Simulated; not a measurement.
**Stack of 1T-CdCl2 under In2S2, shifted by two thirds of the diagonal in a perpendicular field**

Wanted: the out-of-plane response of the stack of 1T-CdCl2 under In2S2, shifted by two thirds of the diagonal. A positive field points along +c.

Main program and level: unnamed code; plane-wave DFT, PBE-D3(BJ), built-in PAW.

## 1. Starting point

The cell holds 7 atoms: 2 Cl, 1 Cd, 2 S and 2 In. Cell: a = 3.905 Å, b = 3.905 Å, c = 50.751 Å, α = 90.0°, β = 90.0°, γ = 120.0°. Regions: layer 1: 1T-CdCl2, 3 atoms (2 Cl and 1 Cd); layer 2: In2S2, 4 atoms (2 S and 2 In). Vacuum lies along c.

Coordinates:

```cif
data_structure
_symmetry_space_group_name_H-M 'P 1'
_symmetry_Int_Tables_number 1
_cell_length_a 3.9050
_cell_length_b 3.9050
_cell_length_c 50.7514
_cell_angle_alpha 90.000
_cell_angle_beta 90.000
_cell_angle_gamma 120.000
_cell_volume 670.23
loop_
_atom_site_label
_atom_site_type_symbol
_atom_site_fract_x
_atom_site_fract_y
_atom_site_fract_z
_atom_site_occupancy
Cl1 Cl 0.66667 0.33333 0.40294 1
Cd2 Cd 0.00000 0.00000 0.42057 1
Cl3 Cl 0.33333 0.66667 0.43819 1
S4 S 0.00000 0.00000 0.49829 1
In5 In 0.66667 0.33333 0.51969 1
In6 In 0.66667 0.33333 0.57565 1
S7 S 0.00000 0.00000 0.59706 1
```

## 2. Relaxation

The starting cell is a guess, so the in-plane lattice and the atoms are relaxed first, with the slab cut off from its images along the normal.

File input.yaml:

```yaml
crystal:
  lattice:
    - [3.905, 0.0, 0.0]
    - [-1.9525, 3.3818292018, 0.0]
    - [0.0, 0.0, 50.7514104783]
  atoms:
    - { symbol: Cl, position: [0.6666666667, 0.3333333333, 0.4029444661] }
    - { symbol: Cd, position: [0.0, 0.0, 0.4205681574] }
    - { symbol: Cl, position: [0.3333333333, 0.6666666667, 0.4381918487] }
    - { symbol: S, position: [0.0, 0.0, 0.4982887006] }
    - { symbol: In, position: [0.6666666667, 0.3333333333, 0.5196925993] }
    - { symbol: In, position: [0.6666666667, 0.3333333333, 0.5756516352] }
    - { symbol: S, position: [0.0, 0.0, 0.5970555339] }
  periodic: [true, true, false]
kpoints:
  mp_grid: { grid: [12, 12, 1] }
hamiltonian:
  xc: pbe
  dispersion: d3bj
scf:
  occupations: { method: fermi_dirac, width: 0.05 }
  convergence: { dr2_threshold: 1.0e-09 }
relax:
  f_tol: 0.004
  max_steps: 90
  cell: {}
output:
  write_potential: true
  write_density: true
  volumetric_format: npy
```

On the command line:

```bash
$ dft run input.yaml --threads 2 --pin off --max-ram 3072MiB --backend cpu --events-out ev --progress --plain --runs-dir out
```

Numbers of over 12 decimals in the logs are rounded to 6 here.

The program printed:

```text
Warning: relax.cell: scf.convergence.dr2_threshold = 1e-9 eV is looser than the 1.77629584829e-10 eV advised for a relaxation that steers and ends on the stress (1e-10 eV for each atom of the cell: 7, times the square of relax.cell.stress_2d_tol = 0.05 N/m over 19.9 Å (the atoms' height at the walk's start and 5 Å past either face), 2.519e-2 GPa, over a crystal's default 0.05). What an SCF threshold leaves in a stress goes as its square root, and in the free energy as the threshold itself, and one threshold admits the most on a small cell: [figures from the program's tests cut] Set scf.convergence.dr2_threshold to 1.77629584829e-10 eV or tighter. [rest of the remark cut]
Engine: dft, x86_64-unknown-linux-gnu
Pseudopotentials: kind: paw
Pseudopotential: Cl, paw, valence charge 7, recommended cutoff 420 eV (normal), Cl.paw
Pseudopotential: Cd, paw, valence charge 20, recommended cutoff 420 eV (normal), Cd.paw
Pseudopotential: S, paw, valence charge 6, recommended cutoff 420 eV (normal), S.paw
Pseudopotential: In, paw, valence charge 13, recommended cutoff 420 eV (normal), In.paw
Functional definition: PBE
  parameter kappa = 0.804
  parameter beta = 0.066725
  exchange = pbe_x(kappa = kappa, mu = beta*pi^2/3)
  correlation = pbe_c(beta = beta)
Crystal: 7 atoms, lattice volume = 670.225 Å³
Basis set: ecut = 420 eV, 13237 PW (Γ), exchange–correlation on 54×54×720 points (8 copies of the dense FFT grid, shifted against one another)
Bands: 44, of which v1, the nominal top of the filled ones, is band 36 counted from 1 (35 counted from 0)
Symmetry: 6 space group operations
Space group: P3m1 (ITA 156), of the structure as read, at distance tolerance 8.8e-5 Å
k-points: 19 of 144 (time reversal used)
Non-local potential: Cl, projectors of the file, l = 0: 2, l = 1: 2, l = 2: 2
Non-local potential: Cd, projectors of the file, l = 0: 3, l = 1: 2, l = 2: 2, l = 3: 1
Non-local potential: S, projectors of the file, l = 0: 2, l = 1: 2, l = 2: 2
Non-local potential: In, projectors of the file, l = 0: 2, l = 1: 2, l = 2: 2, l = 3: 2
PAW form: soft (Blöchl's): semilocal exchange-correlation on the pseudo side does not see the compensation charge
PAW one-centre angular grid: Cl, 110 points (default); XC on 64 Gauss nodes
PAW one-centre angular grid: Cd, 590 points (default); XC on 64 Gauss nodes
PAW one-centre angular grid: S, 110 points (default); XC on 64 Gauss nodes
PAW one-centre angular grid: In, 590 points (default); XC on 64 Gauss nodes
Initial density: superposition of atomic densities (neutral atoms: chi_scale 0, normalization atom), corrected by the library's trained network
Initial wavefunctions: pseudopotential atomic-orbital guess
Functional: x = pbe(κ = 0.804, μ = 0.219515), c = pbe(β = 0.066725)
SCF iter   1: F=—  HF=-23418.267679 eV  |F-HF|=—  |Δ(HF+E_count)|=         —  Δρ=1.04e-3  dr2=3.01e-2  ethr=1.77e-3  ⟨swp⟩=17.4  Hψ=6107  notcnv=0  defer=9
preconditioner: auto → Resta (q_TF=auto, 1.881 Å⁻¹)  ε∞=1.7  [insulator: Δε(μ)=1.476 eV  Ē_g=13.265 eV  σ=0.050 eV  W_gap=1.00  n_scr=60 (ndim 8)  ℏωp=11.5 eV  f_vac=0.738  D(μ)=0.00/eV (n_scr^D=0)  ε∞_Penn≈1.7  vacuum switching on, ρ_ref=1.3e-2 e/Å³]
SCF iter   2: F=—  HF=-23418.269791 eV  |F-HF|=—  |Δ(HF+E_count)|=   2.11e-3  Δρ=8.15e-4  dr2=4.57e-2  ethr=4.19e-5  ⟨swp⟩=4.1  Hψ=2275  notcnv=0  defer=42
SCF iter   3: F=—  HF=-23418.265528 eV  |F-HF|=—  |Δ(HF+E_count)|=   4.26e-3  Δρ=3.74e-4  dr2=6.75e-3  ethr=4.19e-5  ⟨swp⟩=3.1  Hψ=1064  notcnv=0  defer=42
SCF iter   4: F=—  HF=-23418.265119 eV  |F-HF|=—  |Δ(HF+E_count)|=   4.08e-4  Δρ=1.70e-4  dr2=2.77e-4  ethr=9.37e-6  ⟨swp⟩=2.2  Hψ=1082  notcnv=0  defer=40
SCF iter   5: F=—  HF=-23418.265426 eV  |F-HF|=—  |Δ(HF+E_count)|=   3.07e-4  Δρ=6.67e-5  dr2=4.26e-5  ethr=3.85e-7  ⟨swp⟩=3.2  Hψ=1804  notcnv=0  defer=38
SCF iter   6: F=—  HF=-23418.265415 eV  |F-HF|=—  |Δ(HF+E_count)|=   1.14e-5  Δρ=2.65e-5  dr2=7.08e-6  ethr=5.92e-8  ⟨swp⟩=2.9  Hψ=1585  notcnv=0  defer=38
SCF iter   7: F=—  HF=-23418.265411 eV  |F-HF|=—  |Δ(HF+E_count)|=   4.47e-6  Δρ=9.72e-6  dr2=8.07e-7  ethr=9.84e-9  ⟨swp⟩=3.1  Hψ=1607  notcnv=0  defer=38
SCF iter   8: F=—  HF=-23418.265457 eV  |F-HF|=—  |Δ(HF+E_count)|=   4.61e-5  Δρ=2.96e-6  dr2=7.45e-8  ethr=1.12e-9  ⟨swp⟩=3.4  Hψ=1848  notcnv=0  defer=38
SCF iter   9: F=—  HF=-23418.265457 eV  |F-HF|=—  |Δ(HF+E_count)|=   1.26e-7  Δρ=9.34e-7  dr2=5.57e-9  ethr=1.03e-10  ⟨swp⟩=3.0  Hψ=1676  notcnv=0  defer=38
SCF iter  10: F=-23418.265457 eV  HF=-23418.265457 eV  |F-HF|=2.57e-9  |Δ(HF+E_count)|=   2.50e-8  Δρ=2.79e-7  dr2=5.03e-10  ethr=1.39e-12  ⟨swp⟩=11.6  Hψ=6857  notcnv=0
SCF 1 converged in 10 iterations: F = -23418.265457 eV  dr2 = 5.03e-10
  greatest PAW one-centre occupation: 1.000 electrons in one spin orbital (limit 2), on the Cd atom at site 1 (counted from 0), in its partial waves of l = 0
relax step   1: F+E_penalty+E_count = -23418.26545683 eV  Δ(F+E_penalty+E_count) = +0.000e0 eV  max|allowed force component| = 3.966e0 eV/Å  Δτ_max = 0.0000 Å  P = +14.896 N/m  Ω = 670.225 Å³  fix = [c, alpha, beta]  reactions: c +0.000 N/m  (10 SCF iters, accepted)
Crystal: 7 atoms, lattice volume = 679.015 Å³
Basis set: ecut = 420 eV, 13477 PW (Γ), exchange–correlation on 54×54×720 points (8 copies of the dense FFT grid, shifted against one another)
Initial density: handed on by an earlier stage of this run
Initial wavefunctions: those handed on with the density
iter 1 solved again at ethr=7.80e-5 eV; its pass at ethr=3.10e-3 eV (dr2=5.62e-2 eV) is discarded
SCF iter   1: F=—  HF=-23419.593495 eV  |F-HF|=—  |Δ(HF+E_count)|=         —  Δρ=2.74e-3  dr2=5.62e-2  ethr=7.80e-5  ⟨swp⟩=4.3  Hψ=5260  notcnv=0
preconditioner: auto → Resta (q_TF=auto, 1.877 Å⁻¹)  ε∞=1.8  [insulator: Δε(μ)=1.531 eV  Ē_g=13.042 eV  σ=0.050 eV  W_gap=1.00  n_scr=60 (ndim 8)  ℏωp=11.4 eV  f_vac=0.735  D(μ)=0.00/eV (n_scr^D=0)  ε∞_Penn≈1.8  vacuum switching on, ρ_ref=1.2e-2 e/Å³]
SCF iter   2: F=—  HF=-23419.578383 eV  |F-HF|=—  |Δ(HF+E_count)|=   1.51e-2  Δρ=1.34e-3  dr2=7.34e-3  ethr=7.80e-5  ⟨swp⟩=3.7  Hψ=1748  notcnv=0  defer=2
SCF iter   3: F=—  HF=-23419.578866 eV  |F-HF|=—  |Δ(HF+E_count)|=   4.83e-4  Δρ=5.93e-4  dr2=1.55e-2  ethr=1.02e-5  ⟨swp⟩=3.6  Hψ=1720  notcnv=0  defer=8
SCF iter   4: F=—  HF=-23419.577413 eV  |F-HF|=—  |Δ(HF+E_count)|=   1.45e-3  Δρ=3.45e-4  dr2=2.22e-3  ethr=1.02e-5  ⟨swp⟩=3.1  Hψ=1238  notcnv=0  defer=22
SCF iter   5: F=—  HF=-23419.577238 eV  |F-HF|=—  |Δ(HF+E_count)|=   1.75e-4  Δρ=1.13e-4  dr2=1.07e-4  ethr=3.08e-6  ⟨swp⟩=2.3  Hψ=1068  notcnv=0  defer=22
[...]
relax step   4: F+E_penalty+E_count = -23420.20697534 eV  Δ(F+E_penalty+E_count) = -1.160e-1 eV  max|allowed force component| = 1.229e-1 eV/Å  Δτ_max = 0.2000 Å  P = -0.333 N/m  Ω = 669.916 Å³  energy of the carried Pulay correction = +1.703e-5 eV  fix = [c, alpha, beta]  reactions: c -0.000 N/m  (11 SCF iters, accepted)
[...]
relax step   5: F+E_penalty+E_count = -23420.23115388 eV  Δ(F+E_penalty+E_count) = -2.418e-2 eV  max|allowed force component| = 8.166e-2 eV/Å  Δτ_max = 0.1945 Å  P = -0.553 N/m  Ω = 667.166 Å³  energy of the carried Pulay correction = +1.686e-4 eV  fix = [c, alpha, beta]  reactions: c -0.000 N/m  (11 SCF iters, accepted)
[...]
relax step   6: F+E_penalty+E_count = -23420.23743036 eV  Δ(F+E_penalty+E_count) = -6.276e-3 eV  max|allowed force component| = 5.911e-2 eV/Å  Δτ_max = 0.0622 Å  P = -0.285 N/m  Ω = 659.625 Å³  energy of the carried Pulay correction = +5.876e-4 eV  fix = [c, alpha, beta]  reactions: c -0.000 N/m  (10 SCF iters, accepted)
[...]
relax step   7: F+E_penalty+E_count = -23420.23803532 eV  Δ(F+E_penalty+E_count) = -6.050e-4 eV  max|allowed force component| = 1.676e-2 eV/Å  Δτ_max = 0.0092 Å  P = -0.093 N/m  Ω = 658.503 Å³  energy of the carried Pulay correction = +6.504e-4 eV  fix = [c, alpha, beta]  reactions: c -0.000 N/m  (9 SCF iters, accepted)
[...]
relax step   8: F+E_penalty+E_count = -23420.23812509 eV  Δ(F+E_penalty+E_count) = -8.977e-5 eV  max|allowed force component| = 8.624e-4 eV/Å  Δτ_max = 0.0024 Å  P = -0.004 N/m  Ω = 657.977 Å³  energy of the carried Pulay correction = +6.798e-4 eV  fix = [c, alpha, beta]  reactions: c -0.000 N/m  (8 SCF iters, accepted)
Initial wavefunctions: pseudopotential atomic-orbital guess (no wavefunctions were taken with the density)
iter 1 solved again at ethr=1.46e-6 eV; its pass at ethr=3.10e-3 eV (dr2=1.05e-3 eV) is discarded
SCF iter   1: F=—  HF=-23420.237512 eV  |F-HF|=—  |Δ(HF+E_count)|=         —  Δρ=1.65e-5  dr2=3.17e-7  ethr=1.46e-6  ⟨swp⟩=5.1  Hψ=9213  notcnv=0
eigensolver tolerance schedule: the retry pair's looser diagonalisation over-reported the residual by 3312.41 of it (diagonalisation noise at an unbounded share of the residual, at the tolerance the schedule requests for it); recorded, not acted on — ethr = c·dr2/N_el stays at c = 1.0e-1
preconditioner: auto → Resta (q_TF=auto, 1.887 Å⁻¹)  ε∞=1.8  [insulator: Δε(μ)=1.786 eV  Ē_g=12.963 eV  σ=0.050 eV  W_gap=1.00  n_scr=48 (ndim 8)  ℏωp=11.6 eV  f_vac=0.717  D(μ)=0.00/eV (n_scr^D=0)  ε∞_Penn≈1.8  vacuum switching on, ρ_ref=1.2e-2 e/Å³]
SCF iter   2: F=—  HF=-23420.237498 eV  |F-HF|=—  |Δ(HF+E_count)|=   1.40e-5  Δρ=7.60e-6  dr2=7.78e-8  ethr=4.40e-10  ⟨swp⟩=4.5  Hψ=2812  notcnv=0
SCF iter   3: F=—  HF=-23420.237498 eV  |F-HF|=—  |Δ(HF+E_count)|=   7.76e-8  Δρ=2.14e-6  dr2=6.23e-8  ethr=1.08e-10  ⟨swp⟩=2.2  Hψ=1476  notcnv=0
SCF iter   4: F=—  HF=-23420.237498 eV  |F-HF|=—  |Δ(HF+E_count)|=   8.41e-9  Δρ=1.30e-6  dr2=1.02e-7  ethr=8.66e-11  ⟨swp⟩=3.5  Hψ=1427  notcnv=0
SCF iter   5: F=—  HF=-23420.237498 eV  |F-HF|=—  |Δ(HF+E_count)|=   8.12e-9  Δρ=5.82e-7  dr2=1.44e-8  ethr=8.66e-11  ⟨swp⟩=1.4  Hψ=893  notcnv=0
SCF iter   6: F=-23420.237498 eV  HF=-23420.237498 eV  |F-HF|=5.28e-10  |Δ(HF+E_count)|=   1.17e-9  Δρ=1.67e-7  dr2=7.36e-10  ethr=1.39e-12  ⟨swp⟩=16.2  Hψ=7264  notcnv=0
SCF 9 converged in 6 iterations: F = -23420.237498 eV  dr2 = 7.36e-10
relax step   9: F+E_penalty+E_count = -23420.23749840 eV  Δ(F+E_penalty+E_count) = +6.267e-4 eV  max|allowed force component| = 8.759e-4 eV/Å  Δτ_max = 0.0000 Å  P = -0.008 N/m  Ω = 657.977 Å³  fix = [c, alpha, beta]  reactions: c -0.000 N/m  stress off target by 7.55e-3 N/m on what of the cell is left free  SCF on the basis re-selected at this cell (its energy is not comparable with the rows above)  (6 SCF iters)
basis re-selected at this cell: Δ(F+E_penalty+E_count) = +6.267e-4 eV, ΔP = -0.003 N/m vs the last step (what re-selecting the basis moved, of the pressure what is left beyond the Pulay correction that the steps carried, after the strain that the cell walked since its last selection, with what the two solves' SCF thresholds leave and, on support functions, any second-order correction that the steps lacked; it is no m [...]
WARN: The output density's exchange-correlation potential varies sharply where the density is thin. Do not read a vacuum level from v_tot or v_xc, or from such a field of the output density. On a cell that repeats whose density bears no net charge and no dipole along the vacuum's axis use v_es (v_loc + v_h of the components); under efield.dipole_correction with no amplitude use v_es + v_field, which holds any externa [...]
SCF converged after 6 iterations
Free energy (F): -23420.237498 eV
Harris-Foulkes:  -23420.237498 eV  (|F-HF|=5.28e-10)
Internal energy: -23420.237498 eV  (E = F + TS)
E sigma→0 (E₀):  -23420.237498 eV
Fermi energy:    -5.392436 eV
--- Per-component energies (eV) ---
  E_band       = -1564.557558
  E_kinetic    = 1524.601238
  E_local      = -308093.770782  (includes V_loc(G=0)·N_el)
  E_nonlocal   = 884.876064
  E_hartree    = 153055.711936
  E_xc         = -1013.533557
  E_vxc        = -836.114436  (∫ρ·V_xc dr)
  E_paw        = -14915.535751  (= ΣΔE_a)
  E_vpaw       = -1155.569045  (= ΣTr[D̂ρ^β])
  E_aug_tail   = 0.000249  (compensation charges beyond the density's cutoff)
  E_ewald      = 145138.999594
  E_disp       = -1.586488  (pairwise vdW)
  E_smearing   = -0.000000  (= −TS)
  E_closure    = -0.000000  (closes the sum)
  Σ components = -23420.237498   (vs F -23420.237498, Δ=0.00e0)
--- Forces (eV/Å), atoms counted from 1 ---
  atom   1  Cl     0.00000000    -0.00000000     0.00037995
  atom   2  Cd    -0.00000000    -0.00000000    -0.00087615
  atom   3  Cl    -0.00000000     0.00000000     0.00031409
  atom   4  S      0.00000000     0.00000000    -0.00015950
  atom   5  In     0.00000000    -0.00000000     0.00013068
  atom   6  In     0.00000000    -0.00000000     0.00012048
  atom   7  S      0.00000000     0.00000000     0.00008873
  max |Σ_I F_I| component: 1.71e-6 eV/Å
--- 2D stress c σ (N/m, compression-positive) ---
       -0.007553       0.000000      -0.000000
        0.000000      -0.007553      -0.000000
       -0.000000      -0.000000      -0.000000
  P = ½ c Tr σ = -0.0076 N/m
--- Band table (eV; the first three rows and the last of 19) ---
  k-point 0: bands = [... 32 lower, -7.1289, -7.0534, -7.0534, -6.4496, -4.5809, -3.8602, -3.0833, -1.7429, ... 4 higher]
  k-point 1: bands = [... 32 lower, -7.3876, -7.2074, -7.1253, -6.4030, -4.2652, -3.7039, -2.7503, -1.5130, ... 4 higher]
  k-point 2: bands = [... 32 lower, -7.8656, -7.4106, -7.3108, -6.3670, -3.7125, -3.3812, -2.4181, -1.6135, ... 4 higher]
  k-point 18: bands = [... 32 lower, -8.3017, -8.1889, -7.7839, -7.2886, -3.6634, -2.8613, -2.6861, -2.1300, ... 4 higher]
  the weakly bound empty levels are not read free of the cell's end (no_gap_told)
--- Relaxed structure (8 steps of the walk, 8 accepted, 1 SCFs on fresh bases) ---
  F+E_penalty+E_count = -23420.23749840 eV   max|allowed force component| = 8.759e-4 eV/Å   (the final SCF, on the basis selected at the relaxed cell)
  cell:  # Å, volume = 657.9775 Å³
    - [3.869155, 0.0, 0]
    - [-1.934578, 3.350787, 0]
    - [0, 0, 50.7514104783]
  atoms:
    - { symbol: Cl, position: [0.666667, 0.333333, 0.386260] }
    - { symbol: Cd, position: [-4.7203359892723435e-17, -4.229421046129526e-17, 0.414728] }
    - { symbol: Cl, position: [0.333333, 0.666667, 0.442976] }
    - { symbol: S, position: [-4.7203359892723435e-17, -4.229421046129526e-17, 0.501063] }
    - { symbol: In, position: [0.666667, 0.333333, 0.524519] }
    - { symbol: In, position: [0.666667, 0.333333, 0.579630] }
    - { symbol: S, position: [-4.7203359892723435e-17, -4.229421046129526e-17, 0.603217] }
```

Elapsed: 5.2 min, on 2 threads of Intel Xeon at 2.70GHz, shared host; peak memory 1.1 GiB.

The steps of the relaxation:

```csv
step,energy less that of the first step (eV),largest force component (eV/Å),volume (Å³)
1,0.0000,3.9661,670.23
2,-1.3118,2.1362,679.01
3,-1.8255,0.8097,678.14
4,-1.9415,0.1229,669.92
5,-1.9657,0.0817,667.17
6,-1.9720,0.0591,659.63
7,-1.9726,0.0168,658.50
8,-1.9727,0.0009,657.98
9*,-1.9720,0.0009,657.98
```

Relaxation steps marked * repeat the geometry before them on a plane-wave basis chosen anew for their cell, so energy and pressure can jump there.

Forces are held to the 6 operations that the run works with; a distortion that breaks them can't arise in this run.

```csv
cell as run,before,after,change
a (Å),3.905,3.869,-0.9 %
b (Å),3.905,3.869,-0.9 %
```

The atoms that moved most (Å, along periodic axes as changes of fractional coordinates times the final cell, across vacuum about the mean position):

```csv
atom,dx,dy,dz,length
Cl1,0.000,0.000,-0.847,0.847
S7,0.000,0.000,0.313,0.313
Cd2,0.000,0.000,-0.296,0.296
In5,0.000,0.000,0.245,0.245
Cl3,0.000,0.000,0.243,0.243
In6,0.000,0.000,0.202,0.202
S4,0.000,0.000,0.141,0.141
```

The relaxed structure:

```cif
data_structure
_symmetry_space_group_name_H-M 'P 1'
_symmetry_Int_Tables_number 1
_cell_length_a 3.8692
_cell_length_b 3.8692
_cell_length_c 50.7514
_cell_angle_alpha 90.000
_cell_angle_beta 90.000
_cell_angle_gamma 120.000
_cell_volume 657.98
loop_
_atom_site_label
_atom_site_type_symbol
_atom_site_fract_x
_atom_site_fract_y
_atom_site_fract_z
_atom_site_occupancy
Cl1 Cl 0.66667 0.33333 0.38626 1
Cd2 Cd 0.00000 0.00000 0.41473 1
Cl3 Cl 0.33333 0.66667 0.44298 1
S4 S 0.00000 0.00000 0.50106 1
In5 In 0.66667 0.33333 0.52452 1
In6 In 0.66667 0.33333 0.57963 1
S7 S 0.00000 0.00000 0.60322 1
```

The lattice constant a goes from 3.905 to 3.869 Å.

[end of part 1 of 2]

[Logs are printed without paths, hosts, clocks, repeated set-up lines and the standing remarks that a program may print on its own settings, such as how far it seeks lower states.]

[Hosts, paths, dates, database ids (printed as entryN), source tags and the programs' standing remarks are cut or masked in the printed files.]

[Maps of the electrostatic potential energy from the program leave out the sawtooth potential of an applied field or a dipole correction, so their vacuum need not be flat; planar profiles and work functions include it.]
